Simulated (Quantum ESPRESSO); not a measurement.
# Collinear magnetic orders of CrSiTe3 with Quantum ESPRESSO

A self-consistent run ends on one state, which hangs on the start. Several orders of CrSiTe3 are started in Quantum ESPRESSO and their energies compared.

Method: LDA with U = 3.5 eV on Cr d (ortho-atomic projectors); plane waves with GBRV 1.5 LDA potentials, no spin-orbit coupling, in Quantum ESPRESSO 7.5.

## Step 1: The starting structure

The structure is trigonal, space group R-3 (No. 148). Conventional cell: a = 6.831 Å, b = 6.831 Å, c = 21.773 Å, α = 90.00°, β = 90.00°, γ = 120.00°. Cr has 6 Te at 2.79 to 2.80 Å nearest. Si has 1 Si at 2.27 Å and 3 Te at 2.53 Å nearest. Nearest to Te lie 1 Si at 2.53 Å and 2 Cr at 2.79 to 2.80 Å. Farther neighbours and most contacts between anions are not listed.

The cell comes from Materials Project 2023-11-01, a database of computed structures, and need not be the stable phase.

## Step 2: Run 1 (ferro ++)

The signs are those of the starting moments on the seeded atoms, the atoms that are given a moment.

Input file pw.in:

```
&CONTROL
  calculation = 'scf'
  prefix = 'pwscf'
  outdir = './tmp'
  pseudo_dir = './pseudo'
  disk_io = 'nowf'
/
&SYSTEM
  ibrav = 0
  celldm(1) = 8
  nat = 10
  ntyp = 3
  ecutwfc = 40
  ecutrho = 280
  nbnd = 52
  occupations = 'smearing'
  smearing = 'fd'
  degauss = 0.00367493
  nspin = 2
  starting_magnetization(1) = 0.2143
  starting_magnetization(2) = 0
  starting_magnetization(3) = 0
/
&ELECTRONS
  conv_thr = 2d-08
  electron_maxstep = 150
  mixing_beta = 0.3
/
ATOMIC_SPECIES
Cr     51.9961 cr_lda_v1.5.uspp.F.UPF
Si     28.0850 si_lda_v1.uspp.F.UPF
Te    127.6000 te_lda_v1.uspp.F.UPF
CELL_PARAMETERS alat
   0.8067385939986    0.4657707444155    1.7143779670744
  -0.8067385939986    0.4657707444155    1.7143779670744
   0.0000000000000   -0.9315414888310    1.7143779670744
ATOMIC_POSITIONS crystal
Cr      0.6661873000    0.6661873000    0.6661873000
Cr      0.3338127000    0.3338127000    0.3338127000
Si      0.0522024200    0.0522024200    0.0522024200
Si      0.9477975800    0.9477975800    0.9477975800
Te      0.7211835100    0.0776504400    0.4397477900
Te      0.4397477900    0.7211835100    0.0776504400
Te      0.0776504400    0.4397477900    0.7211835100
Te      0.9223495600    0.5602522100    0.2788164900
Te      0.5602522100    0.2788164900    0.9223495600
Te      0.2788164900    0.9223495600    0.5602522100
K_POINTS automatic
4 4 4 0 0 0
HUBBARD {ortho-atomic}
U Cr-3d 3.5000
```

The run is started by

```bash
$ OMP_NUM_THREADS=1 mpirun -n 4 pw.x -nk 4 -in pw.in > pw.out
```

What it wrote:

```text
Program PWSCF v.7.5 starts

     Message from routine setup:
     using ibrav=0 with symmetry is DISCOURAGED, use correct ibrav instead

     K-points division:     npool     =       4
     Subspace diagonalization in iterative solution of the eigenvalue problem:

     G-vector sticks info
     --------------------
     sticks:   dense  smooth     PW     G-vecs:    dense   smooth      PW
     Sum        4089    2337    659               156649    67585   10313

     Using Slab Decomposition

     bravais-lattice index     =            0
     lattice parameter (alat)  =       8.0000  a.u.
     unit-cell volume          =    1978.9409 (a.u.)^3
     number of atoms/cell      =           10
     number of atomic types    =            3
     number of electrons       =        72.00
     number of Kohn-Sham states=           52
     kinetic-energy cutoff     =      40.0000  Ry
     charge density cutoff     =     280.0000  Ry
     scf convergence threshold =      2.0E-08
     mixing beta               =       0.3000
     number of iterations used =            8  plain     mixing
     Exchange-correlation= SLA  PZ   NOGX NOGC
                           (   1   1   0   0   0   0   0)
     Hubbard projectors: ortho-atomic
     Hubbard parameters of DFT+U (Dudarev formulation) in eV:
     U(Cr-3d) =  3.5000

     Internal variables: lda_plus_u =T, lda_plus_u_kind = 0

     Internal variables: orbital_resolved =F, hub_pot_fix =F, apply_U = F

     celldm(1)=   8.000000  celldm(2)=   0.000000  celldm(3)=   0.000000
     celldm(4)=   0.000000  celldm(5)=   0.000000  celldm(6)=   0.000000

     crystal axes: (cart. coord. in units of alat)
               a(1) = (   0.806739   0.465771   1.714378 )
               a(2) = (  -0.806739   0.465771   1.714378 )
               a(3) = (   0.000000  -0.931541   1.714378 )

     reciprocal axes: (cart. coord. in units 2 pi/alat)
               b(1) = (  0.619779  0.357830  0.194434 )
               b(2) = ( -0.619779  0.357830  0.194434 )
               b(3) = (  0.000000 -0.715660  0.194434 )

     PseudoPot. # 1 for Cr read from file:
     cr_lda_v1.5.uspp.F.UPF
     Pseudo is Ultrasoft + core correction, Zval = 14.0
     Generated by new atomic code, or converted to UPF format
     Using radial grid of  857 points,  6 beta functions with:
                l(1) =   0
                l(2) =   0
                l(3) =   1
                l(4) =   1
                l(5) =   2
                l(6) =   2
     Q(r) pseudized with  8 coefficients,  rinner =    0.950   0.950   0.950
                                                       0.950   0.950

     PseudoPot. # 2 for Si read from file:
     si_lda_v1.uspp.F.UPF
     Pseudo is Ultrasoft + core correction, Zval =  4.0
     Generated by new atomic code, or converted to UPF format
     Using radial grid of  899 points,  6 beta functions with:
                l(1) =   0
                l(2) =   0
                l(3) =   1
                l(4) =   1
                l(5) =   2
                l(6) =   2
     Q(r) pseudized with  8 coefficients,  rinner =    0.900   0.900   0.900
                                                       0.900   0.900

     PseudoPot. # 3 for Te read from file:
     te_lda_v1.uspp.F.UPF
     Pseudo is Ultrasoft + core correction, Zval =  6.0
     Generated by new atomic code, or converted to UPF format
     Using radial grid of  891 points,  5 beta functions with:
                l(1) =   0
                l(2) =   0
                l(3) =   1
                l(4) =   1
                l(5) =   2
     Q(r) pseudized with  6 coefficients,  rinner =    1.800   1.800   1.800
                                                       1.800   1.800

     atomic species   valence    mass     pseudopotential
     Cr               14.00    51.99610     Cr( 1.00)
     Si                4.00    28.08500     Si( 1.00)
     Te                6.00   127.60000     Te( 1.00)

     Starting magnetic structure
     atomic species   magnetization
     Cr              0.214
     Si              0.000
     Te              0.000

      6 Sym. Ops., with inversion, found

   Cartesian axes

     site n.     atom                  positions (alat units)
         1        Cr     tau(   1) = (   0.0000000  -0.0000000   3.4262905  )
         2        Cr     tau(   2) = (  -0.0000000  -0.0000000   1.7168434  )
         3        Si     tau(   3) = (   0.0000000   0.0000000   0.2684840  )
         4        Si     tau(   4) = (   0.0000000  -0.0000000   4.8746499  )
         5        Te     tau(   5) = (   0.5191630  -0.0375698   2.1233972  )
         6        Te     tau(   6) = (  -0.2270451   0.4683932   2.1233972  )
         7        Te     tau(   7) = (  -0.2921179  -0.4308234   2.1233972  )
         8        Te     tau(   8) = (   0.2921179   0.4308234   3.0197367  )
         9        Te     tau(   9) = (   0.2270451  -0.4683932   3.0197367  )
        10        Te     tau(  10) = (  -0.5191630   0.0375698   3.0197367  )

     number of k points=    14  Fermi-Dirac smearing, width (Ry)=  0.0037
                       cart. coord. in units 2pi/alat
        k(    1) = (   0.0000000   0.0000000   0.0000000), wk =   0.0156250
        k(    2) = (   0.0000000  -0.1789149   0.0486085), wk =   0.0937500
        k(    3) = (   0.0000000   0.3578298  -0.0972170), wk =   0.0468750
        k(    4) = (  -0.1549449  -0.0894575   0.0972170), wk =   0.0937500
        k(    5) = (  -0.1549449   0.4472873  -0.0486085), wk =   0.0937500
        [... 9 further k-points ...]

     Dense  grid:   156649 G-vectors     FFT dimensions: (  90,  90,  90)

     Smooth grid:    67585 G-vectors     FFT dimensions: (  64,  64,  64)

     Generating pointlists ...
     new r_m :   0.2722 (alat units)  2.1774 (a.u.) for type    1
     new r_m :   0.2215 (alat units)  1.7720 (a.u.) for type    2
     new r_m :   0.2461 (alat units)  1.9684 (a.u.) for type    3

     Initial potential from superposition of free atoms

     starting charge      69.9977, renormalised to      72.0000

     negative rho (up, down):  7.648E-04 4.928E-04

     STARTING HUBBARD OCCUPATIONS:

     =================== HUBBARD OCCUPATIONS ===================
     ------------------------ ATOM    1 ------------------------
     Tr[ns(  1)] (up, down, total) =   3.40000  0.00000  3.40000
     Atomic magnetic moment for atom   1 =   3.40000
     [... lines left out ...]
     ------------------------ ATOM    2 ------------------------
     Tr[ns(  2)] (up, down, total) =   3.40000  0.00000  3.40000
     Atomic magnetic moment for atom   2 =   3.40000
     [... lines left out ...]
     Number of occupied Hubbard levels =    6.8000

     Atomic wfc used for Hubbard projectors are orthogonalized

     Starting wfcs are   52 randomized atomic wfcs

     Self-consistent Calculation

     iteration #  1     ecut=    40.00 Ry     beta= 0.30
     Davidson diagonalization with overlap
     ethr =  1.00E-02,  avg # of iterations =  3.4

     =================== HUBBARD OCCUPATIONS ===================
     ------------------------ ATOM    1 ------------------------
     Tr[ns(  1)] (up, down, total) =   4.42425  0.61906  5.04331
     Atomic magnetic moment for atom   1 =   3.80519
     [... lines left out ...]
     ------------------------ ATOM    2 ------------------------
     Tr[ns(  2)] (up, down, total) =   4.42425  0.61906  5.04331
     Atomic magnetic moment for atom   2 =   3.80519
     [... lines left out ...]
     Number of occupied Hubbard levels =   10.0866

     negative rho (up, down):  1.365E-04 8.843E-04

     total energy              =    -528.88198408 Ry
     estimated scf accuracy    <       1.39481776 Ry

     total magnetization       =     6.07 Bohr mag/cell
     absolute magnetization    =     9.02 Bohr mag/cell

     iteration #  2     ecut=    40.00 Ry     beta= 0.30
     Davidson diagonalization with overlap
     ethr =  1.94E-03,  avg # of iterations =  2.4

     negative rho (up, down):  4.641E-05 1.103E-03

     total energy              =    -529.08782055 Ry
     estimated scf accuracy    <       1.24622407 Ry

     total magnetization       =     6.00 Bohr mag/cell
     absolute magnetization    =     7.57 Bohr mag/cell

     iteration #  3     ecut=    40.00 Ry     beta= 0.30
     Davidson diagonalization with overlap
     ethr =  1.73E-03,  avg # of iterations =  1.2

     negative rho (up, down):  0.000E+00 3.809E-03

     total energy              =    -529.22132732 Ry
     estimated scf accuracy    <       0.06301473 Ry

     total magnetization       =     6.01 Bohr mag/cell
     absolute magnetization    =     8.83 Bohr mag/cell

     [... further iterations left out ...]

     iteration # 11     ecut=    40.00 Ry     beta= 0.30
     Davidson diagonalization with overlap
     ethr =  3.27E-09,  avg # of iterations =  2.0

     negative rho (up, down):  0.000E+00 8.758E-03

     total energy              =    -529.23784620 Ry
     estimated scf accuracy    <       0.00000112 Ry

     total magnetization       =     6.00 Bohr mag/cell
     absolute magnetization    =     9.16 Bohr mag/cell

     iteration # 12     ecut=    40.00 Ry     beta= 0.30
     Davidson diagonalization with overlap
     ethr =  1.56E-09,  avg # of iterations =  1.3

     negative rho (up, down):  0.000E+00 8.761E-03

     total energy              =    -529.23784650 Ry
     estimated scf accuracy    <       0.00000006 Ry

     total magnetization       =     6.00 Bohr mag/cell
     absolute magnetization    =     9.17 Bohr mag/cell

     iteration # 13     ecut=    40.00 Ry     beta= 0.30
     Davidson diagonalization with overlap
     ethr =  8.58E-11,  avg # of iterations =  3.5

     negative rho (up, down):  0.000E+00 8.762E-03

     total energy              =    -529.23784653 Ry
     estimated scf accuracy    <       0.00000007 Ry

     total magnetization       =     6.00 Bohr mag/cell
     absolute magnetization    =     9.17 Bohr mag/cell

     iteration # 14     ecut=    40.00 Ry     beta= 0.30
     Davidson diagonalization with overlap
     ethr =  8.58E-11,  avg # of iterations =  2.0

     negative rho (up, down):  0.000E+00 8.764E-03

     Magnetic moment per site  (integrated on atomic sphere of radius R)
     atom   1 (R=0.272)  charge= 12.5559  magn=  3.4892
     atom   2 (R=0.272)  charge= 12.5559  magn=  3.4892
     atom   3 (R=0.221)  charge=  1.6296  magn=  0.0050
     atom   4 (R=0.221)  charge=  1.6296  magn=  0.0050
     atom   5 (R=0.246)  charge=  2.6982  magn= -0.1221
     atom   6 (R=0.246)  charge=  2.6982  magn= -0.1221
     atom   7 (R=0.246)  charge=  2.6982  magn= -0.1221
     atom   8 (R=0.246)  charge=  2.6982  magn= -0.1221
     atom   9 (R=0.246)  charge=  2.6982  magn= -0.1221
     atom  10 (R=0.246)  charge=  2.6982  magn= -0.1221

     End of self-consistent calculation

     =================== HUBBARD OCCUPATIONS ===================
     ------------------------ ATOM    1 ------------------------
     Tr[ns(  1)] (up, down, total) =   4.14178  0.37144  4.51322
     Atomic magnetic moment for atom   1 =   3.77034
     [... lines left out ...]
     ------------------------ ATOM    2 ------------------------
     Tr[ns(  2)] (up, down, total) =   4.14178  0.37144  4.51322
     Atomic magnetic moment for atom   2 =   3.77034
     [... lines left out ...]
     Number of occupied Hubbard levels =    9.0264

     [... lines left out ...]
     the Fermi energy is     5.6655 ev

!    total energy              =    -529.23784653 Ry
     estimated scf accuracy    <          6.6E-09 Ry
     smearing contrib. (-TS)   =      -0.00017183 Ry
     internal energy E=F+TS    =    -529.23767470 Ry

     The total energy is F=E-TS. E is the sum of the following terms:
     one-electron contribution =    -349.09135128 Ry
     hartree contribution      =     197.47494563 Ry
     xc contribution           =    -139.64886184 Ry
     ewald contribution        =    -238.19940137 Ry
     Hubbard energy            =       0.22699416 Ry

     total magnetization       =     6.00 Bohr mag/cell
     absolute magnetization    =     9.17 Bohr mag/cell

     convergence has been achieved in  14 iterations

=------------------------------------------------------------------------------=
   JOB DONE.
=------------------------------------------------------------------------------=
```

Wall time 3.5 min (4 MPI ranks of Arm Neoverse N1, shared host); peak memory 1.5 GiB.

Spin moment in the atom's sphere by atom:

```csv
atom,spin moment in the atom's sphere (μB)
Cr1,3.49
Cr2,3.49
Si3,0.01
Si4,0.01
Te5,-0.12
Te6,-0.12
Te7,-0.12
Te8,-0.12
Te9,-0.12
Te10,-0.12
```

Numbers from this step:

| Property | Result |
| --- | --- |
| smearing term TS | 0.002338 eV |
| magnetization | 6.003 μB |
| absolute magnetization | 9.168 μB |
| final state | ferromagnetic |

[end of part 1 of 2]

[Logs and program files are shortened in this print: banners, set-up blocks, solver, clock and traceback lines can be left out without a mark of their own.]

[Logs are printed without paths, hosts, clocks, repeated set-up lines and the standing remarks that a program may print on its own settings, such as how far it seeks lower states.]

[Hosts, paths, dates, database ids (printed as entryN), source tags and the programs' standing remarks are cut or masked in the printed files.]

[Where a cell is said to come from a database of computed structures, the database is the Materials Project.]
